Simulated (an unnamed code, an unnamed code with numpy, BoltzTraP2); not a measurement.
# CdBr2 (invented, rutile type): band edges, effective masses and transport, part 4 of 4

Wanted: the gap, valleys, effective masses and constant-relaxation-time transport of CdBr2 (invented, rutile type).

unnamed code; DFT PBEsol, scalar-relativistic, plane waves, PAW.

So far, gap on the ground-state mesh (eV): step 2 (a first look on a coarse mesh) 0.821; step 3 (relaxation, k-mesh 4×4×6) 1.49; step 5 (tighter thresholds) 1.49; step 7 (effective masses) 1.49. Also hole density-of-states mass at 300 K (m_e): step 8 (transport from the interpolated bands) 1.51.

## (9) The same bands in BoltzTraP2 (continued)

Resolved: 1.6 or more steps of the interpolation mesh to the thermal or Fermi wavevector, and some 400 points in the thermal shell; interpolated between the rows of .condtens and .halltens to the stated doping; y agrees with x. Transport, by row:

| T (K) | doping (cm^-3, + holes) | mu - E_VBM (eV) | S x (uV/K) | S z (uV/K) | sigma/tau x (1/(Ω m s)) | sigma/tau z (1/(Ω m s)) | kappa_e/tau x (W/(m K s)) | kappa_e/tau z (W/(m K s)) | R_H xyz, B along z (cm³/C) | resolved by the mesh |
| --- | --- | --- | --- | --- | --- | --- | --- | --- | --- | --- |
| 300 | -1.00e21 | 2.531 | -17.1 | -8 | 5.62e19 | 5.00e19 | 4.42e14 | 4.38e14 | -0.00638 | no |
| 300 | -3.00e20 | 2.059 | -3 | -1.5 | 2.29e19 | 2.88e19 | 1.68e14 | 1.69e14 | -0.0216 | no |
| 300 | -1.00e20 | 1.791 | -23.5 | -46.3 | 1.02e19 | 1.10e19 | 6.23e13 | 7.62e13 | -0.0567 | no |
| 300 | -3.00e19 | 1.628 | -70.2 | -90.4 | 3.28e18 | 4.03e18 | 1.63e13 | 2.11e13 | -0.186 | no |
| 300 | -1.00e19 | 1.551 | -146.4 | -120.5 | 9.30e17 | 1.38e18 | 6.49e12 | 8.72e12 | -0.659 | no |
| 300 | -1.00e18 | 1.468 | -312.9 | -328.7 | 1.00e17 | 1.38e17 | 5.88e11 | 5.70e11 | -6.14 | no |
| 300 | 1.00e18 | 0.0996 | 551.5 | 572.7 | 2.05e16 | 1.26e16 | 1.30e11 | 9.29e10 | 6.22 | yes |
| 300 | 1.00e19 | 0.0386 | 355.7 | 376.9 | 2.04e17 | 1.25e17 | 1.30e12 | 9.41e11 | 0.622 | yes |
| 300 | 3.00e19 | 0.007 | 266.2 | 287.7 | 5.99e17 | 3.74e17 | 3.94e12 | 2.87e12 | 0.207 | yes |
| 300 | 1.00e20 | -0.034 | 178.7 | 203 | 1.87e18 | 1.22e18 | 1.36e13 | 9.89e12 | 0.0618 | no |
| 300 | 3.00e20 | -0.0846 | 125.8 | 148.9 | 4.93e18 | 3.67e18 | 4.24e13 | 2.99e13 | 0.0192 | yes |
| 300 | 1.00e21 | -0.1592 | 119.8 | 106.3 | 1.43e19 | 1.26e19 | 1.40e14 | 9.49e13 | 0.00384 | yes |
| 550 | -1.00e21 | 2.528 | -27.2 | -13.2 | 5.74e19 | 5.36e19 | 7.58e14 | 7.32e14 | -0.00619 | yes |
| 550 | -3.00e20 | 2.056 | -28.6 | -26.4 | 2.30e19 | 2.64e19 | 3.13e14 | 3.30e14 | -0.0211 | no |
| 550 | -1.00e20 | 1.784 | -63.6 | -65.2 | 9.39e18 | 1.08e19 | 1.12e14 | 1.31e14 | -0.0614 | no |
| 550 | -3.00e19 | 1.615 | -125 | -119.2 | 2.92e18 | 3.73e18 | 3.29e13 | 3.94e13 | -0.208 | no |
| 550 | -1.00e19 | 1.525 | -208.2 | -197.1 | 9.73e17 | 1.30e18 | 1.02e13 | 1.32e13 | -0.626 | no |
| 550 | -1.00e18 | 1.398 | -397 | -389.3 | 9.77e16 | 1.33e17 | 1.01e12 | 1.23e12 | -6.25 | no |
| 550 | 1.00e18 | 0.2433 | 705.2 | 719.9 | 1.66e16 | 1.18e16 | 2.74e11 | 1.86e11 | 5.48 | yes |
| 550 | 1.00e19 | 0.1335 | 508.3 | 522.7 | 1.66e17 | 1.18e17 | 2.74e12 | 1.87e12 | 0.545 | yes |
| 550 | 3.00e19 | 0.0801 | 416.6 | 430.4 | 4.93e17 | 3.52e17 | 8.17e12 | 5.58e12 | 0.18 | yes |
| 550 | 1.00e20 | 0.0188 | 322.8 | 334.1 | 1.61e18 | 1.17e18 | 2.66e13 | 1.83e13 | 0.0525 | yes |
| 550 | 3.00e20 | -0.0433 | 251.5 | 256.4 | 4.60e18 | 3.45e18 | 7.44e13 | 5.24e13 | 0.0161 | yes |
| 550 | 1.00e21 | -0.1233 | 195.3 | 187.4 | 1.43e19 | 1.10e19 | 1.94e14 | 1.55e14 | 0.00389 | yes |
| 800 | -1.00e21 | 2.522 | -34.8 | -19 | 5.72e19 | 5.37e19 | 1.12e15 | 1.02e15 | -0.00626 | yes |
| 800 | -3.00e20 | 2.048 | -46.4 | -44.2 | 2.30e19 | 2.57e19 | 4.33e14 | 4.68e14 | -0.0209 | no |
| 800 | -1.00e20 | 1.773 | -91.7 | -87.3 | 9.09e18 | 1.05e19 | 1.54e14 | 1.79e14 | -0.0624 | no |
| 800 | -3.00e19 | 1.593 | -166.8 | -157.2 | 2.85e18 | 3.55e18 | 4.51e13 | 5.44e13 | -0.209 | no |
| 800 | -1.00e19 | 1.486 | -252.1 | -241.4 | 9.60e17 | 1.24e18 | 1.44e13 | 1.77e13 | -0.627 | no |
| 800 | -1.00e18 | 1.313 | -445.6 | -435.2 | 9.64e16 | 1.26e17 | 1.42e12 | 1.73e12 | -6.27 | no |
| 800 | 1.00e18 | 0.4217 | 803.3 | 816.5 | 1.40e16 | 1.05e16 | 2.43e11 | 2.07e11 | 4.6 | yes |
| 800 | 1.00e19 | 0.2627 | 605.5 | 618.6 | 1.40e17 | 1.05e17 | 2.43e12 | 2.07e12 | 0.459 | yes |
| 800 | 3.00e19 | 0.1865 | 511.8 | 524.8 | 4.18e17 | 3.13e17 | 7.23e12 | 6.18e12 | 0.152 | yes |
| 800 | 1.00e20 | 0.1016 | 411.4 | 423.7 | 1.38e18 | 1.04e18 | 2.35e13 | 2.03e13 | 0.0448 | yes |
| 800 | 3.00e20 | 0.0211 | 324.8 | 335.9 | 4.06e18 | 3.08e18 | 6.57e13 | 5.85e13 | 0.0142 | yes |
| 800 | 1.00e21 | -0.075 | 239.1 | 249.2 | 1.29e19 | 9.87e18 | 1.80e14 | 1.75e14 | 0.00379 | yes |

Where its mesh resolves the carriers it lies within 2 µV/K of the own sums, in the mean over directions.

## (10) Transport again, with the gap or the interpolation changed

Another number of star functions tests whether the interpolation has settled.

This step: DFT PBEsol, scalar-relativistic, plane waves, PAW (unnamed code with numpy post-processing).

Mean of the diagonal. The Seebeck coefficient by n-type doping:

| n-type doping (cm^-3) | 300 K (μV/K) | 600 K (μV/K) | 900 K (μV/K) |
| --- | --- | --- | --- |
| 1.0e17 | - | -604 | -655 |
| 1.0e18 | - | -406 | -458 |
| 3.0e18 | -228 | -313 | -364 |
| 1.0e19 | - | -215 | -264 |
| 3.0e19 | - | -135 | -178 |
| 1.0e20 | -36.8 | -69 | -99.1 |
| 3.0e20 | -16.2 | -34.4 | -52.3 |
| 1.0e21 | -9.3 | -22.2 | - |

Mean of the diagonal. Table of Seebeck coefficient by p-type doping:

| p-type doping (cm^-3) | 300 K (μV/K) | 600 K (μV/K) | 900 K (μV/K) |
| --- | --- | --- | --- |
| 1.0e17 | 758 | 935 | 946 |
| 1.0e18 | 560 | 737 | 832 |
| 3.0e18 | 466 | 642 | 738 |
| 1.0e19 | 364 | 540 | 634 |
| 3.0e19 | 276 | 447 | 540 |
| 1.0e20 | 190 | 350 | 438 |
| 3.0e20 | 135 | 273 | 349 |
| 1.0e21 | 115 | 205 | 257 |

Settings: bands on 8×8×12 points, 315 star functions (2 a point), sums on 40×40×60; no shift of the gap.

For p-type 1e18 cm⁻³ at 900 K the Seebeck coefficient goes from 831 to 832 µV/K.

## (11) Another input tried, k-mesh 4×4×8

In this try the input is made faulty on purpose, to show what that does.

An input tried on the way.

This step: DFT PBEsol, scalar-relativistic, plane waves, PAW (unnamed code).

File input.yaml:

```yaml
crystal:
  lattice:
    - [6.592088618, 0.0, 0.0]
    - [0.0, 6.592088618, 0.0]
    - [0.0, 0.0, 4.0463538618]
  atoms:
    - { symbol: Cd, position: [0.0, 0.0, 0.0] }
    - { symbol: Cd, position: [0.5, 0.5, 0.5] }
    - { symbol: Br, position: [0.3049556482, 0.3049556482, 0.0] }
    - { symbol: Br, position: [0.6950443518, 0.6950443518, 0.0] }
    - { symbol: Br, position: [0.8049556482, 0.1950443518, 0.5] }
    - { symbol: Br, position: [0.1950443518, 0.8049556482, 0.5] }
kpoints:
  mp_grid: { grid: [4, 4, 8] }
hamiltonian:
  xc: pbesol
scf:
  occupations: { method: fermi_dirac, width: 0.05, conduction_electrons: -0.2 }
output:
  forces: true
  stress: true
  eigenvalues: true
```

On the command line:

```console
$ dft run input.yaml --threads 4 --pin off --max-ram 9216MiB --backend cpu --events-out ev --progress --plain --runs-dir out
```

Numbers of over 12 decimals in the logs are rounded to 6 here.

What it wrote:

```text
Error: invalid value for `scf.occupations.conduction_electrons`: must be finite and ≥ 0.01; got -0.2
```

It took 0.02 s on 4 threads of AMD EPYC 9R45, shared host; peak memory 0.042 GiB.

The program refused the input before any cycle.

The program's message: “Error: invalid value for `scf.occupations.conduction_electrons`: must be finite and ≥ 0.01; got -0.2”

The fault put into the input: a negative number of excited electrons.

## (12) A request that does not fit

In this try the input is made faulty on purpose, to show what that does.

Edit input.yaml of step 11 so:

```diff
@@ -17,3 +17,3 @@
 scf:
-  occupations: { method: fermi_dirac, width: 0.05, conduction_electrons: -0.2 }
+  occupations: { method: fixed }
 output:
@@ -22 +22,5 @@
   eigenvalues: true
+phonons:
+  method: dfpt
+  qpoints: [[0, 0, 0]]
+  electron_phonon_deformation_potentials: { window_half_width: 1.0 }
```

What it wrote:

```text
Error: phonons.electron_phonon_deformation_potentials: without scf.occupations: <smearing|tetrahedron|explicit> — under fixed occupations the pass over k and k+q converges the filled bands alone, so the bands above them are not fit to be written, and the export is of the bands about the Fermi level of a smeared state; use a smeared scf.occupations method
```

It took 0.02 s on 4 threads; peak memory 0.042 GiB.

The input was rejected at the start.

The program's message: “Error: phonons.electron_phonon_deformation_potentials: without scf.occupations: <smearing|tetrahedron|explicit> — under fixed occupations the pass over k and k+q converges the filled bands alone, so t …”

The fault put into the input: the export needs empty bands converged at k and k + q, which fixed occupations do not give.

## (13) Outcome

| Quantity | Value |
| --- | --- |
| gap | 1.494 eV, direct |
| valence-band maximum | Γ |
| conduction-band minimum | Γ |
| electron masses (mₑ) | 0.188, 0.258, 0.258 |
| hole masses (mₑ) | 1.08, 1.08, 1.82 |
| Seebeck coefficient at 300 K, p-type 1e19 cm⁻³ (x, y, z) | 357, 357, 377 µV/K |

What this shows: CdBr2 (invented, rutile type) has a direct gap of 1.49 eV at this level, from Γ to Γ, with conductivity masses of 0.23 mₑ (from the curvature) for electrons and 1.2 mₑ for holes. At 1e20 cm⁻³ and 300 K the power factor over τ is larger for holes, by a factor of 4.9; equal relaxation times are assumed, which favours heavy bands. BoltzTraP2 and the finer own interpolation differ by 1 µV/K in the median over 5 shared points, 1 at most. Between 1e17 and 1e18 cm⁻³ the Seebeck coefficient of holes falls by 198 µV/K, the (k/e) ln 10 = 198 µV/K a decade of a non-degenerate gas. At 300 K and 1e18 cm⁻³ the holes give a Lorenz number of 2.25e-8 V²/K², against 1.86e-8 for one parabolic band: non-parabolic or further bands raise it, and so does an edge that the interpolation resolves poorly, so the value is rough. Semilocal functionals usually give gaps that are too small, and light masses that are too light along with them. Spin–orbit coupling is left out, which can shift and split bands of the heavier elements. The structure was built on a prototype and is not known to exist; its stability against other structures was not tested. The strained cells run in the unnamed code gave a negative elastic constant or turned metallic, so no strain derivatives are taken from them. A zone-centre mode is imaginary: this structure is unstable and would distort. An elastic constant combination is negative: this structure is mechanically unstable.

[Launcher and loader lines and one remark on files are left out of these logs.]

[Logs are printed without paths, hosts, clocks, repeated set-up lines and the standing remarks that a program may print on its own settings, such as how far it seeks lower states.]

[Hosts, paths, dates, database ids (printed as entryN), source tags and the programs' standing remarks are cut or masked in the printed files.]
